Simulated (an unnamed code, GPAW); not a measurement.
## MgO (001), 3 units: converging a work function

How do cutoff, mesh, smearing and the dipole layer change the work function of MgO (001), 3 units? Where a layer proves gapped, the work function hangs on where the smearing puts the Fermi level, and the band edges take its place.

Program: GPAW 26.7.0 and the unnamed code. Level of theory: unnamed-code plane waves; layer without images along its normal, relaxation of atoms and in-plane cell, in the first sound run; inputs show where later runs differ. Results are calculated unless marked as measured.

## Step 1: The starting structure

The cell holds 6 atoms: 3 Mg and 3 O. Its edges and angles: a = 2.977 Å, b = 2.977 Å, c = 20.210 Å, α = 90.0°, β = 90.0°, γ = 90.0°. It derives from MgO (rocksalt MgO). Vacuum lies along c.

As a file:

```cif
data_structure
_symmetry_space_group_name_H-M 'P 1'
_symmetry_Int_Tables_number 1
_cell_length_a 2.9769
_cell_length_b 2.9769
_cell_length_c 20.2100
_cell_angle_alpha 90.000
_cell_angle_beta 90.000
_cell_angle_gamma 90.000
_cell_volume 179.10
loop_
_atom_site_label
_atom_site_type_symbol
_atom_site_fract_x
_atom_site_fract_y
_atom_site_fract_z
_atom_site_occupancy
Mg1 Mg 0.50000 0.50000 0.39584 1
O2 O 0.00000 0.00000 0.39584 1
Mg3 Mg 0.00000 0.00000 0.50000 1
O4 O 0.50000 0.50000 0.50000 1
Mg5 Mg 0.50000 0.50000 0.60416 1
O6 O 0.00000 0.00000 0.60416 1
```

## Step 2: Relaxing the atoms

Forces are removed first; all later runs use this geometry.

Input file input.yaml:

```yaml
crystal:
  lattice:
    - [2.97691955, 0.0, 0.0]
    - [0.0, 2.97691955, 0.0]
    - [0.0, 0.0, 20.21]
  atoms:
    - { symbol: Mg, position: [0.5, 0.5, 0.3958436418] }
    - { symbol: O, position: [0.0, 0.0, 0.3958436418] }
    - { symbol: Mg, position: [0.0, 0.0, 0.5] }
    - { symbol: O, position: [0.5, 0.5, 0.5] }
    - { symbol: Mg, position: [0.5, 0.5, 0.6041563582] }
    - { symbol: O, position: [0.0, 0.0, 0.6041563582] }
  periodic: [true, true, false]
kpoints:
  mp_grid: { grid: [9, 9, 1] }
hamiltonian:
  xc: pbe
scf:
  occupations: { method: fermi_dirac, width: 0.05 }
relax:
  f_tol: 0.01
  max_steps: 90
  cell: {}
```

On the command line:

```sh
> dft run input.yaml --threads 4 --pin off --max-ram 8192MiB --backend cpu --events-out ev --progress --plain --runs-dir out
```

Numbers of over 12 decimals in the logs are rounded to 6 here.

Output:

```text
Warning: crystal.periodic: the lattice vector that does not repeat stood 0.000° off the slab's normal, 20.210 Å along it as the deck builds it. The run solves the slab on a vector along the normal, 32.220 Å long, with every atom where it was (on the deck's vector they left 16.00 Å outside them, and the widest stretch free of ions among them is 2.10 Å). A fractional position that the run reports is one of the run's ce [...]
crystal.periodic: the lattice vector that does not repeat stood 0.000° off the slab's normal, 20.210 Å along it as the deck builds it. The run solves the slab on a vector along the normal, 32.220 Å long, with every atom where it was (on the deck's vector they left 16.00 Å outside them, and the widest stretch free of ions among them is 2.10 Å). A fractional position that the run reports is one of the run's cell, which [...]
Engine: dft, x86_64-unknown-linux-gnu
Pseudopotentials: kind: paw
Pseudopotential: Mg, paw, valence charge 10, recommended cutoff 420 eV (normal), Mg.paw
Pseudopotential: O, paw, valence charge 6, recommended cutoff 420 eV (normal), O.paw
Functional definition: PBE
  parameter kappa = 0.804
  parameter beta = 0.066725
  exchange = pbe_x(kappa = kappa, mu = beta*pi^2/3)
  correlation = pbe_c(beta = beta)
Crystal: 6 atoms, lattice volume = 285.535 Å³
Basis set: ecut = 420 eV, 5423 PW (Γ), exchange–correlation on 40×40×432 points (8 copies of the dense FFT grid, shifted against one another)
Bands: 30, of which v1, the nominal top of the filled ones, is band 24 counted from 1 (23 counted from 0)
Symmetry: 16 space group operations
Space group: P4/mmm (ITA 123), of the structure as read, at distance tolerance 6.6e-5 Å
k-points: 15 of 81
Non-local potential: Mg, projectors of the file, l = 0: 3, l = 1: 2, l = 2: 1
Non-local potential: O, projectors of the file, l = 0: 2, l = 1: 2, l = 2: 1
PAW form: soft (Blöchl's): semilocal exchange-correlation on the pseudo side does not see the compensation charge
PAW one-centre angular grid: Mg, 110 points (default); XC on 64 Gauss nodes
PAW one-centre angular grid: O, 110 points (default); XC on 64 Gauss nodes
Initial density: superposition of atomic densities (neutral atoms: chi_scale 0, normalization atom), corrected by the library's trained network
Initial wavefunctions: pseudopotential atomic-orbital guess
Functional: x = pbe(κ = 0.804, μ = 0.219515), c = pbe(β = 0.066725)
SCF iter   1: F=—  HF=-7481.450013 eV  |F-HF|=—  |Δ(HF+E_count)|=         —  Δρ=1.10e-3  dr2=7.15e-3  ethr=1.77e-3  ⟨swp⟩=13.1  Hψ=2888  notcnv=0
preconditioner: auto → Resta (q_TF=auto, 2.027 Å⁻¹)  ε∞=1.7  [insulator: Δε(μ)=3.366 eV  Ē_g=12.564 eV  σ=0.050 eV  W_gap=1.00  n_scr=20 (ndim 8)  ℏωp=10.8 eV  f_vac=0.759  D(μ)=0.00/eV (n_scr^D=0)  ε∞_Penn≈1.7  vacuum switching on, ρ_ref=1.1e-2 e/Å³]
SCF iter   2: F=—  HF=-7481.450163 eV  |F-HF|=—  |Δ(HF+E_count)|=   1.51e-4  Δρ=8.23e-4  dr2=1.20e-3  ethr=1.49e-5  ⟨swp⟩=3.3  Hψ=1124  notcnv=0  defer=29
SCF iter   3: F=—  HF=-7481.450256 eV  |F-HF|=—  |Δ(HF+E_count)|=   9.29e-5  Δρ=2.75e-4  dr2=2.39e-4  ethr=2.49e-6  ⟨swp⟩=2.9  Hψ=735  notcnv=0  defer=29
SCF iter   4: F=—  HF=-7481.450337 eV  |F-HF|=—  |Δ(HF+E_count)|=   8.05e-5  Δρ=1.27e-4  dr2=5.08e-5  ethr=4.97e-7  ⟨swp⟩=2.5  Hψ=683  notcnv=0  defer=29
SCF iter   5: F=—  HF=-7481.450497 eV  |F-HF|=—  |Δ(HF+E_count)|=   1.60e-4  Δρ=5.37e-5  dr2=5.88e-6  ethr=1.06e-7  ⟨swp⟩=2.3  Hψ=713  notcnv=0  defer=29
SCF iter   6: F=—  HF=-7481.450501 eV  |F-HF|=—  |Δ(HF+E_count)|=   3.95e-6  Δρ=1.12e-5  dr2=1.75e-7  ethr=1.23e-8  ⟨swp⟩=3.1  Hψ=821  notcnv=0  defer=29
SCF iter   7: F=-7481.450501 eV  HF=-7481.450501 eV  |F-HF|=2.41e-9  |Δ(HF+E_count)|=   3.84e-7  Δρ=2.39e-6  dr2=8.10e-9  ethr=2.08e-10  ⟨swp⟩=6.1  Hψ=1856  notcnv=0
SCF 1 converged in 7 iterations: F = -7481.450501 eV  dr2 = 8.10e-9
  greatest PAW one-centre occupation: 1.000 electrons in one spin orbital (limit 2), on the Mg atom at site 2 (counted from 0), in its partial waves of l = 0
relax step   1: F+E_penalty+E_count = -7481.45050119 eV  Δ(F+E_penalty+E_count) = +0.000e0 eV  max|allowed force component| = 5.741e-1 eV/Å  Δτ_max = 0.0000 Å  P = -3.744 N/m  Ω = 285.535 Å³  fix = [c, alpha, beta]  reactions: c +0.000 N/m  (7 SCF iters, dr2 threshold 1.00e-7 eV, accepted)
Crystal: 6 atoms, lattice volume = 282.690 Å³
Basis set: ecut = 420 eV, 5375 PW (Γ), exchange–correlation on 40×40×432 points (8 copies of the dense FFT grid, shifted against one another)
Initial density: handed on by an earlier stage of this run
Initial wavefunctions: those handed on with the density
iter 1 solved again at ethr=4.77e-5 eV; its pass at ethr=3.10e-3 eV (dr2=2.29e-2 eV) is discarded
SCF iter   1: F=—  HF=-7481.501814 eV  |F-HF|=—  |Δ(HF+E_count)|=         —  Δρ=1.57e-3  dr2=2.33e-2  ethr=4.77e-5  ⟨swp⟩=2.3  Hψ=2612  notcnv=0
preconditioner: auto → Resta (q_TF=auto, 2.030 Å⁻¹)  ε∞=1.7  [insulator: Δε(μ)=3.397 eV  Ē_g=12.631 eV  σ=0.050 eV  W_gap=1.00  n_scr=20 (ndim 8)  ℏωp=10.8 eV  f_vac=0.759  D(μ)=0.00/eV (n_scr^D=0)  ε∞_Penn≈1.7  vacuum switching on, ρ_ref=1.2e-2 e/Å³]
SCF iter   2: F=—  HF=-7481.494136 eV  |F-HF|=—  |Δ(HF+E_count)|=   7.68e-3  Δρ=5.30e-4  dr2=7.98e-4  ethr=4.77e-5  ⟨swp⟩=3.2  Hψ=767  notcnv=0  defer=2
SCF iter   3: F=—  HF=-7481.493874 eV  |F-HF|=—  |Δ(HF+E_count)|=   2.63e-4  Δρ=2.56e-4  dr2=1.89e-4  ethr=1.66e-6  ⟨swp⟩=2.9  Hψ=800  notcnv=0  defer=2
SCF iter   4: F=—  HF=-7481.493914 eV  |F-HF|=—  |Δ(HF+E_count)|=   4.04e-5  Δρ=9.87e-5  dr2=2.04e-5  ethr=3.93e-7  ⟨swp⟩=2.5  Hψ=654  notcnv=0  defer=2
SCF iter   5: F=-7481.493911 eV  HF=-7481.493911 eV  |F-HF|=8.32e-8  |Δ(HF+E_count)|=   2.85e-6  Δρ=1.19e-5  dr2=3.20e-7  ethr=1.25e-9  ⟨swp⟩=5.5  Hψ=2416  notcnv=0
SCF 2 converged in 5 iterations: F = -7481.493911 eV  dr2 = 3.20e-7
relax step   2: F+E_penalty+E_count = -7481.49391126 eV  Δ(F+E_penalty+E_count) = -4.341e-2 eV  max|allowed force component| = 2.216e-1 eV/Å  Δτ_max = 0.0280 Å  P = -2.501 N/m  Ω = 282.690 Å³  energy of the carried Pulay correction = +2.141e-3 eV  fix = [c, alpha, beta]  reactions: c +0.000 N/m  (5 SCF iters, dr2 threshold 6.00e-7 eV, accepted)
Crystal: 6 atoms, lattice volume = 277.329 Å³
Basis set: ecut = 420 eV, 5327 PW (Γ), exchange–correlation on 40×40×432 points (8 copies of the dense FFT grid, shifted against one another)
iter 1 solved again at ethr=6.92e-5 eV; its pass at ethr=3.10e-3 eV (dr2=3.32e-2 eV) is discarded
SCF iter   1: F=—  HF=-7481.535143 eV  |F-HF|=—  |Δ(HF+E_count)|=         —  Δρ=2.57e-3  dr2=3.35e-2  ethr=6.92e-5  ⟨swp⟩=2.3  Hψ=2716  notcnv=0
preconditioner: auto → Resta (q_TF=auto, 2.037 Å⁻¹)  ε∞=1.7  [insulator: Δε(μ)=3.592 eV  Ē_g=12.885 eV  σ=0.050 eV  W_gap=1.00  n_scr=20 (ndim 8)  ℏωp=10.9 eV  f_vac=0.755  D(μ)=0.00/eV (n_scr^D=0)  ε∞_Penn≈1.7  vacuum switching on, ρ_ref=1.2e-2 e/Å³]
SCF iter   2: F=—  HF=-7481.524867 eV  |F-HF|=—  |Δ(HF+E_count)|=   1.03e-2  Δρ=1.02e-3  dr2=2.47e-3  ethr=6.92e-5  ⟨swp⟩=2.9  Hψ=777  notcnv=0  defer=1
SCF iter   3: F=—  HF=-7481.524315 eV  |F-HF|=—  |Δ(HF+E_count)|=   5.51e-4  Δρ=4.67e-4  dr2=7.22e-4  ethr=5.15e-6  ⟨swp⟩=2.8  Hψ=756  notcnv=0  defer=1
SCF iter   4: F=—  HF=-7481.524192 eV  |F-HF|=—  |Δ(HF+E_count)|=   1.24e-4  Δρ=2.09e-4  dr2=9.97e-5  ethr=1.50e-6  ⟨swp⟩=2.7  Hψ=645  notcnv=0  defer=1
SCF iter   5: F=—  HF=-7481.524205 eV  |F-HF|=—  |Δ(HF+E_count)|=   1.32e-5  Δρ=5.57e-5  dr2=6.92e-6  ethr=2.08e-7  ⟨swp⟩=2.9  Hψ=688  notcnv=0  defer=1
SCF iter   6: F=—  HF=-7481.524205 eV  |F-HF|=—  |Δ(HF+E_count)|=   2.65e-7  Δρ=2.04e-5  dr2=6.41e-7  ethr=1.44e-8  ⟨swp⟩=3.0  Hψ=800  notcnv=0  defer=1
SCF iter   7: F=-7481.524206 eV  HF=-7481.524206 eV  |F-HF|=5.24e-8  |Δ(HF+E_count)|=   4.16e-7  Δρ=4.90e-6  dr2=4.46e-8  ethr=1.25e-9  ⟨swp⟩=6.1  Hψ=1710  notcnv=0
SCF 3 converged in 7 iterations: F = -7481.524206 eV  dr2 = 4.46e-8
relax step   3: F+E_penalty+E_count = -7481.52420558 eV  Δ(F+E_penalty+E_count) = -3.029e-2 eV  max|allowed force component| = 1.057e-1 eV/Å  Δτ_max = 0.0396 Å  P = -0.203 N/m  Ω = 277.329 Å³  energy of the carried Pulay correction = +6.234e-3 eV  fix = [c, alpha, beta]  reactions: c +0.000 N/m  (7 SCF iters, dr2 threshold 6.00e-7 eV, accepted)
[...]
relax step   4: F+E_penalty+E_count = -7481.52769119 eV  Δ(F+E_penalty+E_count) = -3.486e-3 eV  max|allowed force component| = 7.192e-3 eV/Å  Δτ_max = 0.0207 Å  P = +0.043 N/m  Ω = 276.295 Å³  energy of the carried Pulay correction = +7.033e-3 eV  fix = [c, alpha, beta]  reactions: c +0.000 N/m  (6 SCF iters, dr2 threshold 6.00e-7 eV, accepted)
[...]
relax step   5: F+E_penalty+E_count = -7481.52205942 eV  Δ(F+E_penalty+E_count) = +5.632e-3 eV  max|allowed force component| = 7.197e-3 eV/Å  Δτ_max = 0.0000 Å  P = -0.112 N/m  Ω = 276.295 Å³  fix = [c, alpha, beta]  reactions: c +0.000 N/m  stress off target by 1.12e-1 N/m on what of the cell is left free  SCF on the basis re-selected at this cell (its energy is not comparable with the rows above)  (7 SCF iters)
[...]
relax step   6: F+E_penalty+E_count = -7481.52237879 eV  Δ(F+E_penalty+E_count) = -3.194e-4 eV  max|allowed force component| = 1.863e-3 eV/Å  Δτ_max = 0.0029 Å  P = +0.023 N/m  Ω = 275.972 Å³  energy of the carried Pulay correction = +2.460e-4 eV  fix = [c, alpha, beta]  reactions: c +0.000 N/m  (6 SCF iters, dr2 threshold 1.55e-8 eV, accepted)
iter 1 solved again at ethr=1.45e-7 eV; its pass at ethr=3.10e-3 eV (dr2=6.98e-5 eV) is discarded
SCF iter   1: F=—  HF=-7481.522114 eV  |F-HF|=—  |Δ(HF+E_count)|=         —  Δρ=6.17e-6  dr2=1.90e-8  ethr=1.45e-7  ⟨swp⟩=6.2  Hψ=4702  notcnv=0
eigensolver tolerance schedule: the retry pair's looser diagonalisation over-reported the residual by 3677.87 of it (diagonalisation noise at 0.21 of the residual, at the tolerance the schedule requests for it); recorded, not acted on — ethr = c·dr2/N_el stays at c = 1.0e-1
preconditioner: auto → Resta (q_TF=auto, 2.038 Å⁻¹)  ε∞=1.7  [insulator: Δε(μ)=3.599 eV  Ē_g=12.901 eV  σ=0.050 eV  W_gap=1.00  n_scr=20 (ndim 8)  ℏωp=11.0 eV  f_vac=0.756  D(μ)=0.00/eV (n_scr^D=0)  ε∞_Penn≈1.7  vacuum switching on, ρ_ref=1.2e-2 e/Å³]
SCF iter   2: F=—  HF=-7481.522112 eV  |F-HF|=—  |Δ(HF+E_count)|=   1.87e-6  Δρ=2.60e-6  dr2=5.34e-9  ethr=3.95e-11  ⟨swp⟩=4.9  Hψ=1392  notcnv=0
SCF iter   3: F=—  HF=-7481.522112 eV  |F-HF|=—  |Δ(HF+E_count)|=   5.49e-9  Δρ=1.37e-6  dr2=9.48e-10  ethr=1.11e-11  ⟨swp⟩=2.5  Hψ=678  notcnv=0
SCF iter   4: F=—  HF=-7481.522112 eV  |F-HF|=—  |Δ(HF+E_count)|=   2.33e-9  Δρ=6.42e-7  dr2=4.62e-10  ethr=1.97e-12  ⟨swp⟩=3.2  Hψ=935  notcnv=0
SCF iter   5: F=—  HF=-7481.522112 eV  |F-HF|=—  |Δ(HF+E_count)|=  2.66e-10  Δρ=1.85e-7  dr2=3.00e-11  ethr=1.00e-12  ⟨swp⟩=8.2  Hψ=2836  notcnv=0
SCF iter   6: F=-7481.522112 eV  HF=-7481.522112 eV  |F-HF|=5.82e-11  |Δ(HF+E_count)|=  2.44e-10  Δρ=6.54e-8  dr2=4.90e-12  ethr=1.00e-12  ⟨swp⟩=8.0  Hψ=2295  notcnv=0
SCF 7 converged in 6 iterations: F = -7481.522112 eV  dr2 = 4.90e-12
relax step   7: F+E_penalty+E_count = -7481.52211186 eV  Δ(F+E_penalty+E_count) = +2.669e-4 eV  max|allowed force component| = 1.884e-3 eV/Å  Δτ_max = 0.0000 Å  P = +0.019 N/m  Ω = 275.972 Å³  fix = [c, alpha, beta]  reactions: c +0.000 N/m  stress off target by 1.86e-2 N/m on what of the cell is left free  SCF on the basis re-selected at this cell (its energy is not comparable with the rows above)  (6 SCF iters)
basis re-selected at this cell: Δ(F+E_penalty+E_count) = +2.669e-4 eV, ΔP = -0.004 N/m vs the last step (what re-selecting the basis moved, of the pressure what is left beyond the Pulay correction that the steps carried, after the strain that the cell walked since its last selection, with what the two solves' SCF thresholds leave and, on support functions, any second-order correction that the steps lacked; it is no m [...]
SCF converged after 6 iterations
Free energy (F): -7481.522112 eV
Harris-Foulkes:  -7481.522112 eV  (|F-HF|=5.82e-11)
Internal energy: -7481.522112 eV  (E = F + TS)
E sigma→0 (E₀):  -7481.522112 eV
Fermi energy:    -3.367377 eV
--- Per-component energies (eV) ---
  E_band       = -1513.926738
  E_kinetic    = 763.427337
  E_local      = -150460.707046  (includes V_loc(G=0)·N_el)
  E_nonlocal   = 428.465546
  E_hartree    = 74172.719248
  E_xc         = -314.214461
  E_vxc        = -402.474103  (∫ρ·V_xc dr)
  E_paw        = -1350.227651  (= ΣΔE_a)
  E_vpaw       = -188.084308  (= ΣTr[D̂ρ^β])
  E_aug_tail   = 0.007515  (compensation charges beyond the density's cutoff)
  E_ewald      = 69279.007400
  E_smearing   = -0.000000  (= −TS)
  E_closure    = -0.000000  (closes the sum)
  Σ components = -7481.522112   (vs F -7481.522112, Δ=0.00e0)
--- Forces (eV/Å), atoms counted from 1 ---
  atom   1  Mg    -0.00000000     0.00000000    -0.00046125
  atom   2  O      0.00000000     0.00000000    -0.00188449
  atom   3  Mg     0.00000000    -0.00000000     0.00000000
  atom   4  O      0.00000000    -0.00000000     0.00000000
  atom   5  Mg    -0.00000000     0.00000000     0.00046125
  atom   6  O      0.00000000     0.00000000     0.00188449
  max |Σ_I F_I| component: 2.17e-19 eV/Å
--- 2D stress c σ (N/m, compression-positive) ---
        0.018625       0.000000       0.000000
        0.000000       0.018625       0.000000
        0.000000       0.000000       0.000000
  P = ½ c Tr σ = 0.0186 N/m
--- Relaxed structure (5 steps of the walk, 5 accepted, 2 SCFs on fresh bases) ---
  F+E_penalty+E_count = -7481.52211186 eV   max|allowed force component| = 1.884e-3 eV/Å   (the final SCF, on the basis selected at the relaxed cell)
  cell:  # Å, volume = 275.9717 Å³
    - [2.926641, 0, 0.0]
    - [0, 2.926641, 0.0]
    - [0.0, 0.0, 32.220000]
  atoms:
    - { symbol: Mg, position: [0.5, 0.5, 0.247015] }
    - { symbol: O, position: [0, 0, 0.245620] }
    - { symbol: Mg, position: [0, 0, 0.313625] }
    - { symbol: O, position: [0.5, 0.5, 0.313625] }
    - { symbol: Mg, position: [0.5, 0.5, 0.380236] }
    - { symbol: O, position: [0, 0, 0.381630] }
```

It took 12 s on 4 threads of Intel Xeon Platinum 8488C (Sapphire Rapids), shared host; peak memory 0.63 GiB.

Relaxation path:

| step | energy less that of the first step (eV) | largest force component (eV/Å) | volume (Å³) |
| --- | --- | --- | --- |
| 1 | 0.0000 | 0.5741 | 285.54 |
| 2 | -0.0434 | 0.2216 | 282.69 |
| 3 | -0.0737 | 0.1057 | 277.33 |
| 4 | -0.0772 | 0.0072 | 276.29 |
| 5* | -0.0716 | 0.0072 | 276.29 |
| 6 | -0.0719 | 0.0019 | 275.97 |
| 7* | -0.0716 | 0.0019 | 275.97 |

Relaxation steps marked * repeat the geometry before them on a plane-wave basis chosen anew for their cell, so energy and pressure can jump there.

Forces are held to the 16 operations that the run works with; a distortion that breaks them can't arise in this run.

| cell as run | before | after | change |
| --- | --- | --- | --- |
| a (Å) | 2.977 | 2.927 | -1.7 % |
| b (Å) | 2.977 | 2.927 | -1.7 % |

The atoms that moved most (Å, along periodic axes as changes of fractional coordinates times the final cell, across vacuum about the mean position):

| atom | dx | dy | dz | length |
| --- | --- | --- | --- | --- |
| O2 | 0.000 | 0.000 | -0.086 | 0.086 |
| O6 | 0.000 | 0.000 | 0.086 | 0.086 |
| Mg1 | 0.000 | 0.000 | -0.041 | 0.041 |
| Mg5 | 0.000 | 0.000 | 0.041 | 0.041 |

Final coordinates:

```xyz
6
Lattice="2.9266 0.0000 0.0000 0.0000 2.9266 0.0000 0.0000 0.0000 32.2200" Properties=species:S:1:pos:R:3
Mg    1.4633    1.4633    7.9588
O     0.0000    0.0000    7.9139
Mg    0.0000    0.0000   10.1050
O     1.4633    1.4633   10.1050
Mg    1.4633    1.4633   12.2512
O     0.0000    0.0000   12.2961
```

Numbers from this step:

- free energy: -7481.5221 eV
- gap by band count: 3.599 eV
- symmetry operations: 16

The relaxation lowered the energy of the cell by 0.0716 eV.

(Continued in part 2 of 3.)

[Logs are printed without paths, hosts, clocks, repeated set-up lines and the standing remarks that a program may print on its own settings, such as how far it seeks lower states.]

[Hosts, paths, dates, database ids (printed as entryN), source tags and the programs' standing remarks are cut or masked in the printed files.]
